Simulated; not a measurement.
# ZrS2/ZrSe2 (heterobilayer): band gap by G0W0 on PBE, part 2 of 2

How far does one-shot GW move the PBE gap of ZrS2/ZrSe2 (heterobilayer)?

PBE, then G0W0 on it, plane waves, PAW. Known limits of the many-body steps: finite bands, screening cutoff and k mesh; no spin-orbit coupling in G0W0.

So far. Step 2 (Bands along the symmetry lines): Over mesh and path the gap is 0.195 eV, from k = Γ to k = (0.500, 0.000, 0.000). The least direct gap found is 0.659 eV, at k = Γ. The program's warnings for this run: xc potential rough in thin density. Step 3 (One-shot GW): Over 4 of 7 irreducible mesh points the G0W0 gap is 0.893 eV, from k = Γ to k = (0.000, -0.500, 0.000). The PBE gap of this run on the mesh is 0.194 eV.

In doubt: masses and optical values from hybrid runs of this build are listed as unsure (in some of the runs), which bears on the screening that GW takes from such a start.

### Step 4. Spin-orbit coupling in PBE

This run has two-component orbitals with spin-orbit coupling.

This step: DFT, PBE with spin-orbit coupling, plane waves, PAW; PAW set soft_1.

The input, input.yaml:

```yaml
crystal:
  lattice:
    - [3.7013494777, 0.0, 0.0]
    - [-1.8506747389, 3.205462676, 0.0]
    - [0.0, 0.0, 41.3]
  atoms:
    - { symbol: Zr, position: [0.0, 0.0, 0.4252441365] }
    - { symbol: S, position: [0.3333333333, 0.6666666667, 0.4598859232] }
    - { symbol: S, position: [0.6666666667, 0.3333333333, 0.3905660921] }
    - { symbol: Zr, position: [0.3333333333, 0.6666666667, 0.570327652] }
    - { symbol: Se, position: [0.0, 0.0, 0.6094339079] }
    - { symbol: Se, position: [0.6666666667, 0.3333333333, 0.5313117805] }
  periodic: [true, true, false]
kpoints:
  mp_grid: { grid: [6, 6, 1] }
  band_path:
    path: [[0.0, 0.0, 0.0], [0.5, 0.0, 0.0], [0.3333333333, 0.3333333333, 0.0]]
    npoints: 1
hamiltonian:
  xc: pbe
  pseudopotentials: { kind: paw_fr, paw: { folder: soft_1 } }
scf:
  occupations: { method: fermi_dirac, width: 0.02 }
  n_extra_bands: 12
magnetization:
  noncollinear: true
  spin_orbit: true
output:
  eigenvalues: true
```

Command:

```console
dft run input.yaml --threads 8 --pin off --max-ram 17510MiB --backend cpu --events-out ev --progress --plain --runs-dir out
```

Numbers of over 12 decimals in the logs are rounded to 6 here.

The log of the run:

```text
[...]
non-collinear run that drives no moment, with spin-orbit: no starting moment large enough to seed its density (crystal.atoms[].spin), no starting occupations that ask for one, no magnetisation constraint and no magnetic field, so the semilocal B_xc is pinned to zero
Crystal: 6 atoms, lattice volume = 490.005 Å³
Basis set: ecut = 420 eV, 9631 PW (Γ)
Bands: 80, of which v1, the nominal top of the filled ones, is band 68 counted from 1 (67 counted from 0)
Symmetry: 6 space group operations + 6 with time reversal
[...]
k-points: 7 of 36 (time reversal used)
Projection manifold: j_resolved (fully-relativistic pseudo-atomic orbitals)
[...]
SCF iter   1: F=—  HF=-21121.991995 eV  |F-HF|=—  |Δ(HF+E_count)|=         —  Δρ=2.41e-2  dr2=4.52e0  dr2_m=0.00e0 (ungated)  ethr=3.10e-3  |M|=0.00e0 ∫|m|=0.00e0 μB  |m|>n=0.0e0 m-floor=0.0e0 τ_xc=0.0e0  β_m=0.30  ⟨swp⟩=11.1  Hψ=3357  notcnv=0
[...]
spin=Noncollinear: Resta preconditioning applied to the charge; magnetization (m_x, m_y, m_z) channels mix plain (no charge-response kernel on spin).
SCF iter   2: F=—  HF=-21120.975087 eV  |F-HF|=—  |Δ(HF+E_count)|=    1.02e0  Δρ=1.37e-2  dr2=1.28e0  dr2_m=0.00e0 (ungated)  ethr=3.10e-3  |M|=0.00e0 ∫|m|=0.00e0 μB  |m|>n=0.0e0 m-floor=0.0e0 τ_xc=0.0e0  β_m=0.44  ⟨swp⟩=4.0  Hψ=920  notcnv=0  defer=40
[...]
SCF iter  13: F=-21120.704333 eV  HF=-21120.704333 eV  |F-HF|=9.20e-9  |Δ(HF+E_count)|=   6.86e-8  Δρ=1.49e-6  dr2=1.31e-8  dr2_m=0.00e0 (ungated)  ethr=1.47e-10  |M|=0.00e0 ∫|m|=0.00e0 μB  |m|>n=0.0e0 m-floor=0.0e0 τ_xc=0.0e0  ⟨swp⟩=16.6  Hψ=2267  notcnv=0
SCF 1 converged in 13 iterations: F = -21120.704333 eV  dr2 = 1.31e-8
[...]
SCF converged after 13 iterations
Magnetization: |M| = 0.0000 μB,  M = (+0.0000, +0.0000, +0.0000) μB
Absolute magnetization: 0.0000 μB (∫|m|)
  site 0: m = (+0.0000, +0.0000, +0.0000) μB, |m| = 0.0000 μB  (R = 1.06 Å)
  site 1: m = (+0.0000, +0.0000, +0.0000) μB, |m| = 0.0000 μB  (R = 1.06 Å)
  site 2: m = (+0.0000, +0.0000, +0.0000) μB, |m| = 0.0000 μB  (R = 1.06 Å)
  site 3: m = (+0.0000, +0.0000, +0.0000) μB, |m| = 0.0000 μB  (R = 1.10 Å)
  site 4: m = (+0.0000, +0.0000, +0.0000) μB, |m| = 0.0000 μB  (R = 1.10 Å)
  site 5: m = (+0.0000, +0.0000, +0.0000) μB, |m| = 0.0000 μB  (R = 1.10 Å)
Free energy (F): -21120.704333 eV
[...]
Internal energy: -21120.702215 eV  (E = F + TS)
E sigma→0 (E₀):  -21120.703274 eV
Entropy (-TS):   -0.002119 eV (-0.353 meV/atom)
Fermi energy:    -5.285159 eV
[...]
--- Band table (eV; the first three rows and the last of 7) ---
  k-point 0: bands = [... 64 lower, -5.5812, -5.5812, -5.2949, -5.2949, -4.7664, -4.7664, -4.7615, -4.7615, ... 8 higher]
  k-point 1: bands = [... 64 lower, -6.3048, -6.2669, -6.0864, -6.0786, -4.7192, -4.7176, -4.5009, -4.4986, ... 8 higher]
  k-point 2: bands = [... 64 lower, -6.8513, -6.8450, -6.5070, -6.5065, -5.0567, -5.0540, -5.0078, -5.0041, ... 8 higher]
  k-point 6: bands = [... 64 lower, -7.7785, -7.7724, -7.4860, -7.4630, -4.1196, -4.1193, -3.4933, -3.4883, ... 8 higher]
```

Wall time 24 s (8 threads of Arm Neoverse V1, shared host); peak memory 4 GiB.

Numbers from this step:

```yaml
gap: 0.04999 eV
valence_top_at: Γ
conduction_bottom_at: M
least_direct_gap: 0.5285 eV
cell_height: 41.3 Å
thickness_between_outer_atoms: 9.039 Å
ionisation_potential_top_face: 5.244 eV
electron_affinity_top_face: 5.194 eV
```

Over mesh and listed points the gap is 0.050 eV, from k = Γ to k = (0.500, 0.000, 0.000). The least direct gap found is 0.529 eV, at k = Γ. A gap this narrow can be one between bands that have crossed; their order was not checked. It is no wider than five times the smearing of 0.02 eV. PBE+SOC against PBE: 0.050 − 0.195 = −0.145 eV, with the same mesh, set of files (read in its fully relativistic form for the spin-orbit run) and cutoff, and both edges at the same k points. The spin-orbit run sees mesh and listed points alone, so its gap is an upper bound: the coupling can move an edge off these points, the more so as this crystal has no centre of inversion, and the change over the zone, its sign included where it is small, is not known. The order of the bands was not checked, so with a gap cut this far they may have crossed.

### Step 5. The runs together

Each gap is the least one over the points named; times are wall times on shared hosts, not benchmarks. A G0W0 time includes the run's own self-consistent start. Runs with listed points see these and the mesh alone, so an edge that moves elsewhere is missed. Rows marked * are further runs, not shown as steps, whose inputs differ from the G0W0 step on the same start in the columns given; solver thresholds can differ too. Symmetry makes (0.500, 0.000, 0.000) and (0.000, -0.500, 0.000) one point.

```tsv
level	mesh	files, cutoff	bands summed, screening	points	gap (eV)	valence top	conduction bottom	least direct gap (eV)	time
PBE	6×6×1	soft_1 PAW, 420 eV	-	mesh and path	0.195	Γ	(0.500, 0.000, 0.000)	0.659	7 s
PBE+SOC	6×6×1	soft_1 PAW, 420 eV	-	mesh and listed points	0.050	Γ	(0.500, 0.000, 0.000)	0.529	24 s
G0W0@PBE*	6×6×1	soft_1 PAW, 420 eV	326, 41 eV	4 of 7 irreducible mesh points	0.802	Γ	(0.000, -0.500, 0.000)	1.509	2.1 min
G0W0@PBE	6×6×1	soft_1 PAW, 420 eV	756, 75 eV	4 of 7 irreducible mesh points	0.893	Γ	(0.000, -0.500, 0.000)	1.590	14 min
```

### Step 6. Outcome

```yaml
pbe_gap_over_mesh_and_path: 0.195 eV, from k = Γ to k = (0.500, 0.000, 0.000)
g0w0_pbe_gap_over_4_of_7_irreducible_mesh_points: 0.893 eV, from k = Γ to k = (0.000, -0.500, 0.000)
pbe_soc_gap_over_mesh_and_listed_points: 0.050 eV
gw_settings: 6×6×1 mesh, 722 empty bands, screening to 75 eV, PAW set soft_1 files
known_limits: finite bands, screening cutoff and k mesh; no spin-orbit coupling in G0W0
```

**Reading.** Over 4 of 7 irreducible mesh points the G0W0 gap is 0.893 eV, from k = Γ to k = (0.000, -0.500, 0.000). The PBE gap of this run on the mesh is 0.194 eV. The two states that bound the G0W0 gap lie that far apart at the start, so the correction of the gap is 0.893 − 0.194 = +0.699 eV. The valence state moves by −5.724 − (−5.435) = −0.289 eV and the conduction state by −4.831 − (−5.240) = +0.409 eV, on the run's own scale; with 326 bands the edge states move by +0.016 and +0.623 eV, so the split between the edges depends on the bands and cutoff. Both edges that PBE shows over mesh and path lie at k points where levels were corrected. Levels at other points were not corrected, so a lower G0W0 gap elsewhere in the zone is not ruled out. From 326 bands and 41 eV to 756 bands and 75 eV the gap moves by 0.893 − 0.802 = +0.091 eV; bands and screening cutoff rise together, so their parts are not told apart. Two runs can't test a law of convergence, so the limit is not known. G0W0 on other starts in this series, not shown as steps and not all at these settings: 1.123 eV on HSE06 (6×6×1, soft_1 PAW, 369 bands, 45 eV). PBE+SOC against PBE: 0.050 − 0.195 = −0.145 eV, with the same mesh, set of files (read in its fully relativistic form for the spin-orbit run) and cutoff, and both edges at the same k points. The spin-orbit run sees mesh and listed points alone, so its gap is an upper bound: the coupling can move an edge off these points, the more so as this crystal has no centre of inversion, and the change over the zone, its sign included where it is small, is not known. The order of the bands was not checked, so with a gap cut this far they may have crossed. What spin-orbit coupling does to the G0W0 levels was not computed, so no sum with the G0W0 gap is formed. The G0W0 runs are scalar-relativistic. No pair of G0W0 runs that differ in the mesh alone is shown (6×6×1 is a supercell whose nearest images lie 22 Å apart), so the error from the mesh is not known here. G0W0 is shown with one set of atomic data (soft_1 PAW), so the error from the files is not known here.

[Paths, hosts, dates, memory and timing lines, banners, echoed tables and standing remarks are left out of the program output.]

[Logs are printed without paths, hosts, clocks, repeated set-up lines and the standing remarks that a program may print on its own settings, such as how far it seeks lower states.]

[Runs of the session that timed out or met a known fault of the program may be left out.]

[Cells called generated may have been cut or substituted from an entry of the Crystallography Open Database or the Materials Project.]

[Hosts, paths, dates, database ids (printed as entryN), source tags and the programs' standing remarks are cut or masked in the printed files.]
